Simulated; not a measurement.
```cif
data_y
_symmetry_space_group_name_H-M 'P 1'
_symmetry_Int_Tables_number 1
_cell_length_a 3.6500
_cell_length_b 3.6500
_cell_length_c 35.2024
_cell_angle_alpha 90.000
_cell_angle_beta 90.000
_cell_angle_gamma 60.000
_cell_volume 406.15
loop_
_atom_site_label
_atom_site_type_symbol
_atom_site_fract_x
_atom_site_fract_y
_atom_site_fract_z
_atom_site_occupancy
Y1 Y 0.00000 0.00000 0.25566 1
Y2 Y 0.66667 0.66667 0.33711 1
Y3 Y 0.00000 0.00000 0.41855 1
Y4 Y 0.66667 0.66667 0.50000 1
Y5 Y 0.00000 0.00000 0.58145 1
Y6 Y 0.66667 0.66667 0.66289 1
Y7 Y 0.00000 0.00000 0.74434 1
_calc_subject 'Work function of Y(0001): what the settings cost and change'
_calc_method 'plane-wave DFT, PBE, built-in PAW'
_calc_program 'unnamed code'
_calc_settings_of_one_run 'metal Y, face 0001, setting cutoff 200 eV'
_calc_cost '12 runs, 13 min in all on 2 threads of Arm Neoverse N1, shared host (the runs of this entry)'
_calc_notes 'The program’s warnings: cutoff below recommended and xc potential rough in thin density. Against the finest mesh, 20 points along a, the coarser ones are off by -0.02 (2), +0.03 (4) and -0.00 (9) eV. The ladder’s slabs use the tabulated experimental lattice constant (two decimals; a low-temperature value for the alkali metals).'
_calc_work_function_cutoff_420_ev '3.370 eV'
_calc_work_function_cutoff_600_ev '3.370 eV'
_calc_work_function_gaussian_smearing_0p05_ev '3.231 eV'
_calc_work_function_fermi_dirac_smearing_0p3_ev '3.594 eV'
```

[Logs are printed without paths, hosts, clocks, repeated set-up lines and the standing remarks that a program may print on its own settings, such as how far it seeks lower states.]

[Hosts, paths, dates, database ids (printed as entryN), source tags and the programs' standing remarks are cut or masked in the printed files.]

[Maps of the electrostatic potential energy from the program leave out the sawtooth potential of an applied field or a dipole correction, so their vacuum need not be flat; planar profiles and work functions include it.]
